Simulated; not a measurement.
# 1T-SrI2 monolayer in a perpendicular field, part 2 of 2

Wanted: the out-of-plane response of the 1T-SrI2 monolayer. A positive field points along +c.

Plane-wave DFT, PBE-D3(BJ), built-in PAW (the session's first sound run).

So far. Step 10 (Relaxing in the field, field -0.1 V/Å): The dipole is -0.0583 e·Å, and the gap on the mesh 4.208 eV. Step 11 (Response, atoms relaxed): The induced dipole is that of a conductor 5.47 Å thick.

## Step 12: With spin-orbit coupling

This step: plane-wave DFT, PBE, fully relativistic PAW with spin-orbit coupling.

Heavy atoms split their bands by spin-orbit coupling, so this run uses fully relativistic files and two-component states.

input.yaml reads:

```yaml
crystal:
  lattice:
    - [4.7193385907, 0.0, 0.0]
    - [-2.3596692953, 4.0870671086, 0.0]
    - [0.0, 0.0, 21.6569412746]
  atoms:
    - { symbol: I, position: [0.6666666667, 0.3333333333, 0.4155711504] }
    - { symbol: Sr, position: [0.0, 0.0, 0.5] }
    - { symbol: I, position: [0.3333333333, 0.6666666667, 0.5844288496] }
kpoints:
  mp_grid: { grid: [12, 12, 1] }
  band_path:
    path: [[0, 0, 0], [0.5, 0, 0], [0.33333333, 0.33333333, 0], [0, 0, 0]]
    npoints: 16
hamiltonian:
  xc: pbe
  pseudopotentials: { kind: paw_fr }
magnetization:
  noncollinear: true
  spin_orbit: true
scf:
  occupations: { method: fermi_dirac, width: 0.02585 }
  convergence: { dr2_threshold: 1.0e-09 }
efield:
  axis: 3
  dipole_correction: true
  ramp_position: 0.97
  ramp_width: 0.06
  amplitude: 0
output:
  write_potential: true
  write_density: true
  volumetric_format: npy
```

Command:

```sh
$ dft run input.yaml --threads 4 --pin off --max-ram 6144MiB --backend cpu --events-out ev --progress --plain --runs-dir out
```

Run time: 55 s. Hardware: 4 threads of Intel Xeon Platinum 8375C at 2.90GHz (Ice Lake), shared host; peak memory 2.2 GiB; 3.6 min of CPU time.

Numbers from this step:

- gap on the k-mesh: 3.871 eV
- dipole along the normal: -7.45e-7 e·Å
- gap along the path: 3.871 eV
- smallest direct gap along the path: 4.274 eV
- ionisation energy, upper face: 6.507 eV
- electron affinity, upper face: 2.636 eV
- gap, the smaller of path and mesh: 3.871 eV

Electronic bands along the path, in eV, zero at the Fermi level of the run, which the smearing sets inside the gap:

```tsv
point	band 41	band 42	band 43	band 44	band 45	band 46	band 47	band 48
Γ	-2.08	-2.08	-1.92	-1.92	2.35	2.35	2.90	2.90
halfway	-2.48	-2.48	-2.15	-2.15	2.30	2.30	3.32	3.32
M	-2.58	-2.58	-2.42	-2.42	1.95	1.95	3.79	3.79
halfway	-2.65	-2.65	-2.53	-2.53	2.38	2.38	3.67	3.67
K	-2.70	-2.70	-2.59	-2.59	3.21	3.21	3.26	3.26
halfway	-2.58	-2.58	-2.22	-2.22	2.62	2.62	2.88	2.88
Γ	-2.08	-2.08	-1.92	-1.92	2.35	2.35	2.90	2.90
```

The gap is 3.87 eV, with the valence edge 6.51 eV and the conduction edge 2.64 eV under the upper vacuum level.

## Step 13: With spin-orbit coupling, field -0.2 V/Å

The same in a field along the normal.

Edit input.yaml of step 12 so:

```diff
@@ -11,5 +11,3 @@
   mp_grid: { grid: [12, 12, 1] }
-  band_path:
-    path: [[0, 0, 0], [0.5, 0, 0], [0.33333333, 0.33333333, 0], [0, 0, 0]]
-    npoints: 16
+  band_path: { path: [[0, 0, 0], [0.12, 0, 0]], npoints: 24 }
 hamiltonian:
@@ -28,3 +26,3 @@
   ramp_width: 0.06
-  amplitude: 0
+  amplitude: -0.2
 output:
```

Run time: 45 s. Hardware: 4 threads; peak memory 2.2 GiB; 2.9 min of CPU time.

Numbers from this step:

```yaml
gap_on_the_k_mesh: 3.862 eV
dipole_along_the_normal: -0.1081 e·Å
gap_along_the_path: 4.247 eV
smallest_direct_gap_along_the_path: 4.247 eV
gap_the_smaller_of_path_and_mesh: 3.862 eV
```

The dipole is -0.108 e·Å, and the gap 3.862 eV.

## Step 14: The same run with other settings

This step: plane-wave DFT, PBE-D3(BJ), built-in PAW.

An input spoilt on purpose, to show how the run answers: it repeats the earlier run at 0.1 V/Å with efield.amplitude from 0.1 to 0 and efield.dipole_correction from true to false, and scf.max_iter set to 75.

input.yaml, the sections that differ from step 13:

```yaml
kpoints:
  mp_grid: { grid: [12, 12, 1] }
  band_path:
    path: [[0, 0, 0], [0.5, 0, 0], [0.33333333, 0.33333333, 0], [0, 0, 0]]
    npoints: 16
hamiltonian:
  xc: pbe
  dispersion: d3bj
scf:
  occupations: { method: fermi_dirac, width: 0.02585 }
  convergence: { dr2_threshold: 1.0e-10 }
  max_iter: 75
efield:
  axis: 3
  dipole_correction: false
  ramp_position: 0.97
  ramp_width: 0.06
  amplitude: 0
# crystal, output: as in step 13
# magnetization: removed
```

Elapsed: 0.03 s, on 4 threads; peak memory 0.043 GiB.

The input was rejected at the start.

The program's message: “Error: invalid value for `efield.amplitude`: is zero with dipole_correction: false — the section would apply nothing; set a non-zero amplitude, enable dipole_correction, or remove the block”

The fault put into the input: a field block that applies nothing.

## Step 15: The same run with other settings

An input spoilt on purpose, to show how the run answers: it repeats the earlier run at 0.1 V/Å with crystal.atoms[0].symbol from I to i, and scf.max_iter set to 60.

input.yaml, the sections that differ from step 14:

```yaml
crystal:
  lattice:
    - [4.7193385907, 0.0, 0.0]
    - [-2.3596692953, 4.0870671086, 0.0]
    - [0.0, 0.0, 21.6569412746]
  atoms:
    - { symbol: i, position: [0.6666666667, 0.3333333333, 0.4155711504] }
    - { symbol: Sr, position: [0.0, 0.0, 0.5] }
    - { symbol: I, position: [0.3333333333, 0.6666666667, 0.5844288496] }
scf:
  occupations: { method: fermi_dirac, width: 0.02585 }
  convergence: { dr2_threshold: 1.0e-10 }
  max_iter: 60
efield:
  axis: 3
  dipole_correction: true
  ramp_position: 0.97
  ramp_width: 0.06
  amplitude: 0.1
# kpoints, hamiltonian, output: as in step 14
```

The job ended after 0.03 s (4 threads; peak memory 0.027 GiB).

The program refused the input before any cycle.

The program's message: “Error: YAML parse error: error: line 7 column 17: `i` is not an element symbol (H … Og, case-exact)”

The fault put into the input: an unknown element.

## Step 16: Summary of results

| Item | Value |
| --- | --- |
| gap without field | 4.21 eV |
| ionisation energy, upper face | 6.85 eV |
| electron affinity, upper face | 2.64 eV |
| equivalent conductor thickness, atoms held | 5.06 Å |
| equivalent conductor thickness, atoms relaxed | 5.47 Å |

In words: The induced dipole equals that of a perfect conductor 5.06 Å thick, while the outer atoms lie 3.66 Å apart; an out-of-plane ε follows only once a thickness t is chosen, by 1 − 1/ε = 5.06 Å / t. The gap goes from 4.21 eV to 4.15 eV at 0.5 V/Å. In a field the lowest empty level of a wide-gap layer can be a state in the vacuum, whose place depends on the cell. Letting the atoms follow the field adds 0.41 Å to the equivalent conductor thickness: the ionic part of the response. Semilocal functionals give gaps that are too small, and excitons are not included. The field series itself is without spin-orbit coupling.

[Logs are printed without paths, hosts, clocks, repeated set-up lines and the standing remarks that a program may print on its own settings, such as how far it seeks lower states.]

[Hosts, paths, dates, database ids (printed as entryN), source tags and the programs' standing remarks are cut or masked in the printed files.]

[Maps of the electrostatic potential energy from the program leave out the sawtooth potential of an applied field or a dipole correction, so their vacuum need not be flat; planar profiles and work functions include it.]
